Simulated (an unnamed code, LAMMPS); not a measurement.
# Glassy 40SiO2-28Al2O3-16Li2O-16SrO (mol %) (85 atoms): cost and accuracy of settings, part 3 of 3

One fixed geometry of glassy 40SiO2-28Al2O3-16Li2O-16SrO (mol %) (85 atoms) is solved on a ladder of settings. A setting counts as converged where the r.m.s. difference of forces stays under 1 % of the r.m.s. force.

unnamed code; Kohn-Sham DFT, PBE, PAW (set soft_2), plane waves.

The cell: 10 Si, 14 Al, 8 Li, 4 Sr and 49 O. The quench rate of 6 K/ps is orders of magnitude faster than experiment. The network of bonds at the start is that of the classical potential that made the cell. Only the Γ point is sampled, in a cell whose shortest periodic width is 10 Å.

So far. Step 7 (Own harder PAW set (930 eV)): Forces differ from the reference by 6.5 meV/Å r.m.s., 0.78 % of their size; the pressure by -0.026 GPa and the gap by +0.011 eV. It took 54 s and 12 cycles; the reference's time can't be set against it, since the two runs asked for unlike analyses. Step 8 (Other settings): Forces differ from the reference by 46 meV/Å r.m.s., 5.6 % of their size; the pressure by +4.0 GPa and the gap by +0.16 eV.

## Step 9: The ladder side by side

Each row is set against the plane-wave reference (Kohn-Sham DFT, PBE, PAW (set soft_2), plane waves; r.m.s. force component 0.831 eV/Å). Energies are set beside the reference only for runs with its functional, potentials and electron count. Times are for 4 threads of Arm Neoverse V1, shared host. The reference's time includes grids, which some other runs skip.

```csv
run,"Δ force, r.m.s. (meV/Å)",share of r.m.s. force (%),Δ energy (meV/atom),Δ pressure (GPa),Δ gap (eV),cycles,time,host memory (GiB)
reference,-,-,-,-,-,9,14 s,1.2
functional HSE06,146,17.5,-,-5.11,1.67,14,2.7 min,2.6
functional BLYP,35.3,4.25,-,2.13,0.122,9,13 s,1.2
support functions low,0.696,0.0837,-4.32,0.006,3.0e-4,12,1.9 min,2.3
own harder PAW set (930 eV),6.45,0.776,-,-0.0264,0.0111,12,54 s,3.9
"crystal.symmetry.detect = false, hamiltonian.xc = "rpbe" and scf.initial_density.chi_scale = 0.0",46.3,5.57,-,4.00,0.160,12,15 s,1.2
```

## Step 10: The reference in detail

The comparisons rest on this run, so its electronic structure is set out here.

Length of the force by element:

```csv
element,coordination,atoms,mean length of the force (eV/Å),spread,least,most
Al,all,14,0.867,0.423,0.217,1.71
Li,all,8,0.734,0.225,0.428,1.22
O,all,49,1.55,0.671,0.571,3.34
Si,all,10,1.18,0.413,0.571,1.85
Sr,all,4,0.786,0.300,0.548,1.29
```

Löwdin charges by element (they lack the spilled electrons, 0.058 e an atom on average):

```csv
element,coordination,atoms,mean charge (e),spread,least,most
Al,all,14,1.29,0.0324,1.24,1.34
Li,all,8,0.797,0.0196,0.769,0.825
O,all,49,-0.892,0.0635,-1.09,-0.789
Si,all,10,1.68,0.0265,1.62,1.72
Sr,all,4,1.86,0.0113,1.84,1.87
```

States in the cell by windows of 1 eV, zero at the Fermi level; the larger projections on atomic orbitals stand beside the total:

```csv
from (eV),to (eV),total,O p,O s,Sr p
-18,-17,34.0,0.3,26.3,0.7
-17,-16,12.9,0.1,9.8,0.7
-16,-15,22.5,0.3,3.9,17.5
-15,-14,5.3,0.1,0.8,4.3
-14,-10,0.0,0.0,0.0,0.0
-10,-9,1.9,1.3,0.1,0.0
-9,-8,6.1,4.1,0.3,0.0
-8,-7,9.2,6.6,0.4,0.0
-7,-6,21.1,15.9,0.6,0.0
-6,-5,26.8,20.9,0.7,0.0
-5,-4,40.6,33.1,1.2,0.1
-4,-3,50.3,44.2,0.9,0.1
-3,-2,51.0,47.2,0.5,0.1
-2,-1,54.9,52.0,0.4,0.1
-1,0,30.8,29.5,0.1,0.0
0,1,1.2,1.1,0.0,0.0
1,3,0.0,0.0,0.0,0.0
3,4,0.3,0.0,0.1,0.0
4,5,1.7,0.0,0.5,0.0
```

With fixed occupations the program's Fermi level is the highest filled level; weight inside the gap is the broadening of levels at its edges.

Between -26 and -18 eV lie 47 more states.

The stored curve holds about 416 of the 440 electrons; the rest, give or take the few that broadening carries across the Fermi level, lie in deeper levels below its range.

The levels nearest the highest filled one (over half full), pooled over k-points and spins:

```csv
level less the highest filled one (eV),occupation
-0.298,2
-0.261,2
-0.186,2
-0.126,2
-0.0713,2
0,2
4.09,0
5.25,0
5.59,0
5.78,0
5.91,0
5.97,0
```

Valence density in the bc plane at fractional x = 0.673, with atoms of Si and Al and Li and Sr and O within 0.2 Å of it. It is the smooth field of the valence electrons, not physical close to the nuclei.

Ten steps, logarithmic in the rise over the least value, from '_' (0.0 e/Å³) to '@' (7.0 e/Å³), each cell a mean:
```
----::______..........--++####++--..::==##%%##**==::--
**==--..............::==**%%%%**--....::==++====--==++
%%##==::..::::::::....--++****==::..__....::::::--**%%
@@%%**--::::--::::....::------::..____________..--**@@
%%##++--....::::::............________________..::++%%
++==--........::....____________________________..--++
::::::..........____________________......______..::::
......::::::....________::--::__..::====--::....==**==
......::::::..________::##@@**..::==####**--....++##++
____....::....________::%%@@##::--**%%@@##==::..::--..
______....__________....==++--..::++##%%##==::::......
__________________..::--==--::....--++++++--::::::....
________________..::==####**==::....--------::::......
____........____..--**@@@@%%++::....::==++==--::..____
__..::::::::......--++%%@@%%++::..::==**####++::..____
__..::--==--::....::==****++--::..::++%%@@@@**--..____
__..--====--::......::----------::--++%%@@@@**--..____
....::----::::::::::....::==++****====++****==::______
::----::..::--==++==--::--**######**==----::::..__....
++++++--::--++##%%##++--==**##**####==........__..::--
##%%**==::--++%%@@@@**----**######**--....::::....--++
##%%**==::::==**%%##++::::==++**++==::::==++==----==**
****++--....::--====--::::::----::::::==##%%##**==--++
====::..____....::::..::--====--::..::++%%@@@@##==::--
```
Columns run along b (9.8 Å), rows up along c (9.8 Å). Atoms in or near the plane, at fractional coordinates: Si at (0.94, 0.00), Al at (0.16, 0.76), Li at (0.49, 0.61), Sr at (0.57, 0.18), O at (0.79, 0.01), O at (0.45, 0.41), O at (0.00, 0.84), O at (0.76, 0.33).

Electrostatic potential energy in the bc plane at fractional x = 0.673, with atoms of Si and Al and Li and Sr and O within 0.2 Å of it. With pseudopotentials it is smooth inside the atoms' cores, unlike the true potential.

Values in eV, 13 rows by 16 columns, each cell a mean:
```
 -9   8  10  11  11   9   9  -6 -19   5   7   7  -9  -7 -22 -33
-30   1   2   4   9  10   9   4  -1   9   8   8  10   9   6 -21
-22  -8  -5  -7   2   9  10  11  11  11  10   9  10  10   9 -10
  5  -5  -6  -8   1   9   9   8   8   9  10  10  10   8   2   0
  4   6   4   5   8   9   6 -13 -11   6   3  -9   5   7  -9 -13
  8  10  11  11  11  11   7 -10  -8   7  -5 -29  -4   7   6   6
 10  10  11  11  12  11   7  -1   9  11   7  -3  -6   3   9  11
 11  10  11  11  11  11 -14 -35  -1  11   9   0  -7   6  11  11
 10   8   3   5   8  10   6  -2   8   9   9 -19 -36   0  11  11
  9   0  -9  -8   4  10  10   5 -14 -22  -3   1  -5   8   8   9
  1  -1  -7  -5 -11 -15   6  -4 -39 -42 -23   6  10  10   8   9
-25  -8   7   8 -11 -20   6   3 -18 -26  -6   8   7   7   3  -2
-13   7  11  11  10   9  10   9   6   5   7   4 -29 -24 -27 -38
```
Columns run along b (9.8 Å; values clipped at the 3rd and 97th percentile), rows up along c (9.8 Å). Atoms in or near the plane, at fractional coordinates: Si at (0.94, 0.00), Al at (0.16, 0.76), Li at (0.49, 0.61), Sr at (0.57, 0.18), O at (0.79, 0.01), O at (0.45, 0.41), O at (0.00, 0.84), O at (0.76, 0.33).

Mean Löwdin charges: Al +1.29, Li +0.80, O -0.89, Si +1.68, Sr +1.86 e (they miss 1.1 % of the electrons, so they add up to more than the cell's charge). The largest share in the top eV of filled states is O p (97 % of the projected weight), and in the lowest eV of empty states O s (32 % of the projected weight).

## Step 11: Distances and neighbours

These statistics describe the geometry on which the runs were made.

Density 3.29 g/cm³, 10.99 Å³ an atom.

g(r), total and by pair (bins of 0.2 Å):

```csv
r (Å),total,O-O,O-Al,O-Si,O-Li,O-Sr,Al-Al
1.50,0.71,0.00,0.00,5.25,0.00,0.00,0.00
1.70,2.29,0.00,7.43,6.46,0.00,0.00,0.00
1.90,0.89,0.00,2.51,0.00,3.77,0.00,0.00
2.10,0.41,0.00,0.13,0.00,3.30,0.00,0.00
2.30,0.07,0.00,0.00,0.00,0.35,0.34,0.00
2.50,0.69,1.29,0.18,0.00,0.29,2.34,0.00
2.70,1.67,3.50,0.38,0.11,0.76,3.08,1.04
2.90,1.19,2.07,0.38,0.35,0.46,1.35,2.72
3.10,1.09,0.94,0.79,0.62,0.20,1.56,2.00
3.30,1.24,1.18,0.85,0.83,1.31,0.70,4.17
3.50,0.93,0.97,0.92,0.87,1.08,0.91,0.30
3.70,0.95,0.45,1.42,1.49,0.83,0.54,0.84
3.90,0.96,0.51,1.14,1.60,1.54,0.52,1.00
4.10,0.90,0.35,1.58,1.44,0.95,0.33,0.91
4.30,1.21,0.58,2.12,1.77,1.58,1.14,0.41
4.50,1.04,0.82,1.23,1.01,1.46,1.33,0.56
4.70,0.86,1.18,0.45,0.96,0.60,1.28,1.21
```

A closer look about O41, picked at random: 9 atoms, nearest first, numbered in the order of the input, with positions taken from that point.

```csv
atom,x,y,z,distance (Å),Löwdin charge (e),Fx,Fy,Fz (eV/Å)
O41,0.00,0.00,0.00,0.00,-0.87,-0.16,-0.80,-1.50
Si9,-0.20,1.05,1.21,1.61,1.62,0.49,0.08,-0.57
Al24,1.07,-0.75,-1.35,1.88,1.28,-0.21,0.09,0.42
Li28,-2.07,-0.13,0.06,2.07,0.81,0.27,0.15,0.29
O52,0.64,0.46,2.39,2.52,-0.85,0.67,-0.39,2.19
O74,-1.75,1.25,1.47,2.60,-1.01,-2.06,0.37,0.10
O79,0.03,-0.13,-2.66,2.66,-0.93,0.83,0.77,-0.09
O80,2.35,0.57,-1.18,2.69,-0.88,-0.74,0.02,-1.84
O81,0.38,2.53,0.82,2.69,-0.92,-0.01,1.71,-0.67
```

## Step 12: What came out

```yaml
free_energy_per_atom: -677.7465 eV/atom
pressure: 9.583 GPa
r_m_s_force_component: 0.831 eV/Å
spacing_of_highest_filled_and_lowest_empty_level: 4.09 eV
wall_time_of_the_6_dft_runs: 6.2 min
```

**Reading.** No finished run tests a higher cutoff or a denser k-mesh on its own, so convergence there is open. Of the numerical variants, support functions low (0.084 %) stays within 1 % of the reference. Among the changes of functional, dispersion, potentials or spin set against this reference that can be judged, functional HSE06 moves the forces most, by 146 meV/Å r.m.s. (18 %). Left aside here: crystal.symmetry.detect = false, hamiltonian.xc = "rpbe" and scf.initial_density.chi_scale = 0.0 (46 meV/Å). At 85 atoms the run with support functions low takes roughly 8.2 times the time of plane waves (whose run also made extra analyses, so the like-for-like ratio is larger), in 12 SCF cycles against 9. Differences between support functions and plane waves include what basis error the plane-wave run still has. The gap changes by +1.67 eV with HSE06.

The highest filled and lowest empty levels differ by 4.09 eV (at Γ alone); a semilocal functional tends to put such gaps too low. In a disordered cell it changes from sample to sample, and tail or defect levels can set it.

**Limits.** The geometry was minimised with a classical potential after classical dynamics and isn't relaxed at this level: its force components are 0.83 eV/Å r.m.s. The pressure of 9.6 GPa belongs to a cell and atoms that aren't relaxed at this level.

[Logs are printed without paths, hosts, clocks, repeated set-up lines and the standing remarks that a program may print on its own settings, such as how far it seeks lower states.]

[Hosts, paths, dates, database ids (printed as entryN), source tags and the programs' standing remarks are cut or masked in the printed files.]
